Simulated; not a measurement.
**SnH2C (chair-type functionalised monolayer): band gap by G0W0 on PBE**

How far does one-shot GW move the PBE gap of SnH2C (chair-type functionalised monolayer)?

Calculated with an electronic-structure code; PBE, then G0W0 on it, plane waves, PAW.

This is a report of a sequence of runs, with most program output left out.

In doubt: masses and optical values from hybrid runs of this build are listed as unsure (in some of the runs), which bears on the screening that GW takes from such a start.

## 1. Starting point

The cell holds 4 atoms: 1 C, 1 Sn and 2 H. Its edges and angles: a = 3.424 Å, b = 3.424 Å, c = 34.000 Å, α = 90.0°, β = 90.0°, γ = 120.0°. Vacuum lies along c.

The start is a generated structure, not a measured one. The Coulomb interaction is cut off across the vacuum.

## 2. Relaxation

The structure is relaxed first.

This step: DFT, PBE, plane waves, PAW; PAW set soft_1.

input.yaml

```yaml
crystal:
  lattice:
    - [3.4242377, 0.0, 0.0]
    - [-1.71211885, 2.9654768368, 0.0]
    - [0.0, 0.0, 34.0]
  atoms:
    - { symbol: C, position: [0.3333333333, 0.6666666667, 0.5196892157] }
    - { symbol: Sn, position: [0.6666666667, 0.3333333333, 0.4991313725] }
    - { symbol: H, position: [0.3333333333, 0.6666666667, 0.5502333334] }
    - { symbol: H, position: [0.6666666667, 0.3333333333, 0.4497666666] }
  periodic: [true, true, false]
kpoints:
  mp_grid: { grid: [9, 9, 1] }
hamiltonian:
  xc: pbe
  pseudopotentials: { kind: paw, paw: { folder: soft_1 } }
scf:
  occupations: { method: fermi_dirac, width: 0.02 }
relax:
  f_tol: 0.01
  max_steps: 100
  cell: {}
```

Started as:

```console
$ dft run input.yaml --threads 4 --pin off --max-ram 17510MiB --backend cpu --events-out ev --progress --plain --runs-dir out
```

Run time: 15 s. Hardware: 4 threads of Arm Neoverse V1, shared host; peak memory 0.57 GiB; 51 s of CPU time.

The steps of the relaxation:

| step | energy less that of the first step (eV) | largest force component (eV/Å) | volume (Å³) |
| --- | --- | --- | --- |
| 1 | 0.0000 | 2.2637 | 345.25 |
| 2 | -0.2608 | 0.7042 | 371.91 |
| 3 | -0.2828 | 0.0745 | 380.66 |
| 4 | -0.2830 | 0.0437 | 382.31 |
| 5 | -0.2831 | 0.0077 | 382.18 |
| 6* | -0.2900 | 0.0097 | 382.18 |
| 7 | -0.2900 | 0.0015 | 382.71 |
| 8* | -0.2900 | 0.0014 | 382.71 |

Relaxation steps marked * repeat the geometry before them on a plane-wave basis chosen anew for their cell, so energy and pressure can jump there.

The run keeps the 6 symmetry operations that it works with, so distortions that break them were not tested.

| cell as run | before | after | change |
| --- | --- | --- | --- |
| a (Å) | 3.424 | 3.605 | +5.3 % |
| b (Å) | 3.424 | 3.605 | +5.3 % |

The atoms that moved most (Å, along periodic axes as changes of fractional coordinates times the final cell, across vacuum about the mean position):

| atom | dx | dy | dz | length |
| --- | --- | --- | --- | --- |
| H3 | 0.000 | 0.000 | 0.044 | 0.044 |
| H4 | 0.000 | 0.000 | -0.040 | 0.040 |
| C1 | 0.000 | 0.000 | -0.019 | 0.019 |
| Sn2 | 0.000 | 0.000 | 0.014 | 0.014 |

Final coordinates:

```xyz
4
Lattice="3.6052 0.0000 0.0000 -1.8026 3.1222 0.0000 0.0000 0.0000 34.0000" Properties=species:S:1:pos:R:3
C     0.0000    2.0815   17.6508
Sn    1.8026    1.0407   16.9848
H     0.0000    2.0815   18.7524
H     1.8026    1.0407   15.2519
```

## 3. Bands along the symmetry lines

Levels along a band path and on the mesh show where this functional puts the band edges.

The cell differs from the one that the last finished run ended in (c 34.000 → 30.200 Å).

input.yaml

```yaml
crystal:
  lattice:
    - [3.6052135561, 0.0, 0.0]
    - [-1.8026067781, 3.1222065257, 0.0]
    - [0.0, 0.0, 30.2]
  atoms:
    - { symbol: C, position: [0.3333333333, 0.6666666667, 0.5214790811] }
    - { symbol: Sn, position: [0.6666666667, 0.3333333333, 0.4994250545] }
    - { symbol: H, position: [0.3333333333, 0.6666666667, 0.5579564169] }
    - { symbol: H, position: [0.6666666667, 0.3333333333, 0.4420435831] }
  periodic: [true, true, false]
kpoints:
  mp_grid: { grid: [6, 6, 1] }
  band_path:
    path:
      - [0, 0, 0]
      - [0.5, 0, 0]
      - [0.3333333333333, 0.3333333333333, 0]
      - [0, 0, 0]
    npoints: 10
hamiltonian:
  xc: pbe
  pseudopotentials: { kind: paw, paw: { folder: soft_1 } }
scf:
  occupations: { method: fermi_dirac, width: 0.02 }
  n_extra_bands: 5
output:
  eigenvalues: true
  forces: true
  stress: true
  write_density: true
  write_potential: true
  elf: true
  volumetric_format: npy
```

Run time: 4.1 s. Hardware: 4 threads; peak memory 0.53 GiB; 15 s of CPU time.

Numbers from this step:

```
filled bands                    : 10
gap                             : 2.159 eV
valence top at                  : Γ
conduction bottom at            : Γ
least direct gap                : 2.159 eV
cell height                     : 30.20 Å
thickness between outer atoms   : 3.501 Å
ionisation potential (top face) : 4.208 eV
electron affinity (top face)    : 2.050 eV
```

Over mesh and path the gap is 2.159 eV, direct, at k = Γ. The program's warnings for this run: xc potential rough in thin density.

The electronic bands at the labelled points (eV, zero at the top of the highest nominally filled band):

| point | band 7 | band 8 | band 9 | band 10 | band 11 | band 12 | band 13 | band 14 |
| --- | --- | --- | --- | --- | --- | --- | --- | --- |
| Γ | -6.73 | -2.32 | 0.00 | 0.00 | 2.16 | 3.83 | 4.63 | 4.81 |
| halfway | -6.49 | -2.95 | -2.19 | -0.87 | 3.53 | 4.62 | 5.05 | 5.55 |
| M | -6.87 | -4.32 | -2.33 | -1.54 | 3.28 | 4.80 | 6.05 | 6.91 |
| halfway | -6.79 | -4.19 | -2.69 | -2.21 | 4.29 | 5.22 | 6.33 | 6.46 |
| K | -6.73 | -3.92 | -3.61 | -2.26 | 4.81 | 5.73 | 5.94 | 6.69 |
| halfway | -6.46 | -3.15 | -2.28 | -1.52 | 4.27 | 4.85 | 5.23 | 5.64 |
| Γ | -6.73 | -2.32 | 0.00 | 0.00 | 2.16 | 3.83 | 4.63 | 4.81 |

Valence density in the ca plane at fractional y = 0.333, with atoms of Sn and H within 0.2 Å of it. It is the smooth field of the valence electrons, not physical close to the nuclei.

Ten steps, logarithmic in the rise over the least value, from '0' (0 e/Å³) to '9' (11 e/Å³), each cell a mean:
```
00000000000000000001122344321000000000000000
00000000000000000013334787521000000000000000
00000000000000000125545899731000000000000000
00000000000000000024445899631000000000000000
00000000000000000012223566421000000000000000
00000000000000000000111233321000000000000000
00000000000000000000001122221100000000000000
00000000000000000000000122221100000000000000
00000000000000000000001223221000000000000000
```
Columns run along c (16.0 Å, from fractional 0.21 to 0.74 of the cell), rows up along a (3.6 Å). Atoms in or near the plane, at fractional coordinates: Sn at (0.50, 0.67), H at (0.44, 0.67).

Electrostatic potential energy in the ca plane at fractional y = 0.333, with atoms of Sn and H within 0.2 Å of it. With pseudopotentials it is smooth inside the atoms' cores, unlike the true potential.

Ten even steps from '0' (-27 eV) to '9' (1 eV), each cell a mean:
```
99999999999999999999986212478999999999999999
99999999999999999986671031058999999999999999
99999999999999999960050498027899999999999999
99999999999999999973350285037899999999999999
99999999999999999998873000268999999999999999
99999999999999999999987545689999999999999999
99999999999999999999998888889999999999999999
99999999999999999999999888889999999999999999
99999999999999999999998777889999999999999999
```
Columns run along c (16.0 Å, from fractional 0.21 to 0.74 of the cell; values clipped at the 3rd and 97th percentile), rows up along a (3.6 Å). Atoms in or near the plane, at fractional coordinates: Sn at (0.50, 0.67), H at (0.44, 0.67).

## 4. One-shot GW

G0W0 replaces the xc potential by a self-energy built once from the orbitals of the start. Levels are corrected in the window of bands that the input names, at points of the mesh.

This step: G0W0 on PBE, plane waves, PAW; PAW set soft_1.

input.yaml, the sections that differ from step 3:

```yaml
kpoints:
  mp_grid: { grid: [6, 6, 1] }
scf:
  occupations: { method: fixed }
  convergence: { dr2_threshold: 1.0e-10 }
gw:
  n_empty_bands: 659
  ecut_chi: 90.0
  qp_bands: [v2, c2]
  qp_kpoints: band_edges
  screening: { model: contour_deformation }
# crystal, hamiltonian: as in step 3
# output: removed
```

Run time: 8.1 min. Hardware: 4 threads; peak memory 7.6 GiB.

This step gave:

```
bands summed                                    : 669
plane waves in the screening matrix             : 665
q-points in the mesh                            : 36
G0W0 gap over the corrected points              : 3.673 eV
k of the valence top                            : 0, 0, 0
k of the conduction bottom                      : 0, 0, 0
starting gap on the mesh                        : 2.159 eV
Z at the valence top                            : 0.7517
Z at the conduction bottom                      : 0.7895
least direct G0W0 gap over the corrected points : 3.673 eV
```

Over 4 of 7 irreducible mesh points the G0W0 gap is 3.673 eV, direct, at k = Γ. The PBE gap of this run on the mesh is 2.159 eV. The two states that bound the G0W0 gap lie that far apart at the start, so the correction of the gap is 3.673 − 2.159 = +1.514 eV.

Labels follow the order of the start: v1 is the top filled band, c1 the lowest empty one; levels that stay degenerate share a row, the window can cut a multiplet, doubted levels are not marked in this list, bands outside the window were not corrected, and the list may be a part of the corrected levels. Levels before and after the correction, in eV, zero at the valence-band top of each column:

|  | conduction bottom | valence top |
| --- | --- | --- |
| Kohn-Sham | 2.16 | 0.00 |
| G0W0 | 3.67 | 0.00 |

|  | level | occupation | energy (eV) |
| --- | --- | --- | --- |
| Kohn-Sham | Γ v2-v1 | 2 | 0.000 |
| Kohn-Sham | Γ c1 | 0 | 2.159 |
| Kohn-Sham | Γ c2 | 0 | 3.833 |
| G0W0 | Γ v2-v1 | 2 | 0.000 |
| G0W0 | Γ c1 | 0 | 3.673 |
| G0W0 | Γ c2 | 0 | 4.934 |

The parts of the quasiparticle energy for the two states that bound the G0W0 gap, in eV on the run's own scale (QP = start + Σx + Σc − Vxc, with Σc at the quasiparticle energy):

| edge | k | band | start | Σx | Σc | Vxc | Z | QP |
| --- | --- | --- | --- | --- | --- | --- | --- | --- |
| valence top | Γ | 9 | −4.909 | −17.828 | 1.351 | −15.750 | 0.752 | −5.635 |
| conduction bottom | Γ | 11 | −2.750 | −8.284 | −3.033 | −12.105 | 0.789 | −1.962 |

## 5. Spin-orbit coupling

This run has two-component orbitals with spin-orbit coupling.

This step: DFT, PBE with spin-orbit coupling, plane waves, PAW; PAW set soft_1.

input.yaml

```yaml
crystal:
  lattice:
    - [3.6052135561, 0.0, 0.0]
    - [-1.8026067781, 3.1222065257, 0.0]
    - [0.0, 0.0, 30.2]
  atoms:
    - { symbol: C, position: [0.3333333333, 0.6666666667, 0.5214790811] }
    - { symbol: Sn, position: [0.6666666667, 0.3333333333, 0.4994250545] }
    - { symbol: H, position: [0.3333333333, 0.6666666667, 0.5579564169] }
    - { symbol: H, position: [0.6666666667, 0.3333333333, 0.4420435831] }
  periodic: [true, true, false]
kpoints:
  mp_grid: { grid: [9, 9, 1] }
  band_path:
    path:
      - [0, 0, 0]
      - [0.5, 0, 0]
      - [0.3333333333333, 0.3333333333333, 0]
      - [0, 0, 0]
    npoints: 10
hamiltonian:
  xc: pbe
  pseudopotentials: { kind: paw_fr, paw: { folder: soft_1 } }
scf:
  occupations: { method: fixed }
  n_extra_bands: 10
magnetization:
  noncollinear: true
  spin_orbit: true
output:
  eigenvalues: true
  forces: true
  stress: true
```

The job ended after 28 s (4 threads; peak memory 1.2 GiB).

This step gave:

| Property | Result |
| --- | --- |
| filled bands | 20 |
| gap | 2.123 eV |
| valence top at | Γ |
| conduction bottom at | Γ |
| least direct gap | 2.123 eV |
| cell height | 30.20 Å |
| thickness between outer atoms | 3.501 Å |
| ionisation potential (top face) | 4.176 eV |
| electron affinity (top face) | 2.053 eV |

Over mesh and path the gap is 2.123 eV, direct, at k = Γ. PBE+SOC against PBE: 2.123 − 2.159 = −0.036 eV. The runs also differ in mesh (6×6×1 and 9×9×1), so how much of this comes from spin-orbit coupling alone is not known.

## 6. The runs together

Each gap is the least one over the points named; times are wall times on shared hosts, not benchmarks. A G0W0 time includes the run's own self-consistent start. Rows marked * are further runs, not shown as steps, whose inputs differ from the G0W0 step on the same start in the columns given; solver thresholds can differ too.

| level | mesh | files, cutoff | bands summed, screening | points | gap (eV) | valence top | conduction bottom | least direct gap (eV) | time |
| --- | --- | --- | --- | --- | --- | --- | --- | --- | --- |
| PBE | 6×6×1 | soft_1 PAW, 420 eV | - | mesh and path | 2.159 | Γ | Γ | 2.159 | 4.1 s |
| PBE+SOC | 9×9×1 | soft_1 PAW, 420 eV | - | mesh and path | 2.123 | Γ | Γ | 2.123 | 28 s |
| G0W0@PBE* | 6×6×1 | soft_1 PAW, 420 eV | 118, 27 eV | 4 of 7 irreducible mesh points | 3.313 | Γ | Γ | 3.313 | 22 s |
| G0W0@PBE* | 6×6×1 | soft_1 PAW, 420 eV | 316, 54 eV | 4 of 7 irreducible mesh points | 3.520 | Γ | Γ | 3.520 | 99 s |
| G0W0@PBE | 6×6×1 | soft_1 PAW, 420 eV | 669, 90 eV | 4 of 7 irreducible mesh points | 3.673 | Γ | Γ | 3.673 | 8.1 min |
| G0W0@PBE* | 9×9×1 | soft_1 PAW, 420 eV | 316, 54 eV | 5 of 12 irreducible mesh points | 3.578 | Γ | Γ | 3.578 | 4.8 min |
| G0W0@PBE* | 3×3×1 | soft_1 PAW, 420 eV | 316, 54 eV | 2 of 3 irreducible mesh points | 3.014 | Γ | Γ | 3.014 | 29 s |

## 7. What came out

```yaml
pbe_gap_over_mesh_and_path: 2.159 eV, direct, at k = Γ
g0w0_pbe_gap_over_4_of_7_irreducible_mesh_points: 3.673 eV, direct, at k = Γ
pbe_soc_gap_over_mesh_and_path: 2.123 eV
gw_settings: 6×6×1 mesh, 659 empty bands, screening to 90 eV, PAW set soft_1 files
known_limits: finite bands, screening cutoff and k mesh; no spin-orbit coupling in G0W0; screening cutoff under 40 eV in some runs; crude mesh
```

Over 4 of 7 irreducible mesh points the G0W0 gap is 3.673 eV, direct, at k = Γ. The PBE gap of this run on the mesh is 2.159 eV. The two states that bound the G0W0 gap lie that far apart at the start, so the correction of the gap is 3.673 − 2.159 = +1.514 eV. The valence state moves by −5.635 − (−4.909) = −0.726 eV and the conduction state by −1.962 − (−2.750) = +0.788 eV, on the run's own scale; with 118 bands the edge states move by −0.026 and +1.128 eV, so the split between the edges depends on the bands and cutoff. Both edges that PBE shows over mesh and path lie at k points where levels were corrected. Levels at other points were not corrected, so a lower G0W0 gap elsewhere in the zone is not ruled out. From 118 bands and 27 eV to 669 bands and 90 eV the gap moves by 3.673 − 3.313 = +0.360 eV (rung by rung 3.313, 3.520, 3.673 eV); bands and screening cutoff rise together, so their parts are not told apart. A line in one over the bands through the two highest rungs gives 3.673 + (3.673 − 3.520) × 316 / (669 − 316) = 3.810 eV, and through the pair below 3.520 + (3.520 − 3.313) × 118 / (316 − 118) = 3.643 eV. The two differ by 0.167 eV, not under the 0.030 eV asked, so the law does not hold well over these rungs and the limit is not known. With the 9×9×1 mesh in place of the 6×6×1 mesh and all else as in the G0W0@PBE row with 316 bands, the gap differs by 3.578 − 3.520 = +0.058 eV, and that of the start by 2.163 − 2.159 = +0.004 eV. With the 3×3×1 mesh in place of the 6×6×1 mesh and all else as in the G0W0@PBE row with 316 bands, the gap differs by 3.014 − 3.520 = −0.506 eV, and that of the start by 2.102 − 2.159 = −0.057 eV. G0W0 on other starts in this series, not shown as steps and not all at these settings: 4.059 eV on HSE06 (6×6×1, soft_1 PAW, 316 bands, 54 eV). PBE+SOC against PBE: 2.123 − 2.159 = −0.036 eV. The runs also differ in mesh (6×6×1 and 9×9×1), so how much of this comes from spin-orbit coupling alone is not known. What spin-orbit coupling does to the G0W0 levels was not computed, so no sum with the G0W0 gap is formed. The G0W0 runs are scalar-relativistic. G0W0 is shown with one set of atomic data (soft_1 PAW), so the error from the files is not known here. A screening cutoff under 40 eV is crude: G0W0@PBE with 118 bands at 27 eV. The 3×3×1 mesh is crude for this cell: the images of its supercell lie only 11 Å apart. Failed or unusable runs on PBE in this series, left out of the table: G0W0@PBE (6×6×1 mesh, soft_1 PAW files, 420 eV, 1210 empty bands) reached its time limit after 25 min.

[Paths, hosts, dates, memory and timing lines, banners, echoed tables and standing remarks are left out of the program output.]

[Logs are printed without paths, hosts, clocks, repeated set-up lines and the standing remarks that a program may print on its own settings, such as how far it seeks lower states.]

[Runs of the session that timed out or met a known fault of the program may be left out.]

[Cells called generated may have been cut or substituted from an entry of the Crystallography Open Database or the Materials Project.]

[Hosts, paths, dates, database ids (printed as entryN), source tags and the programs' standing remarks are cut or masked in the printed files.]
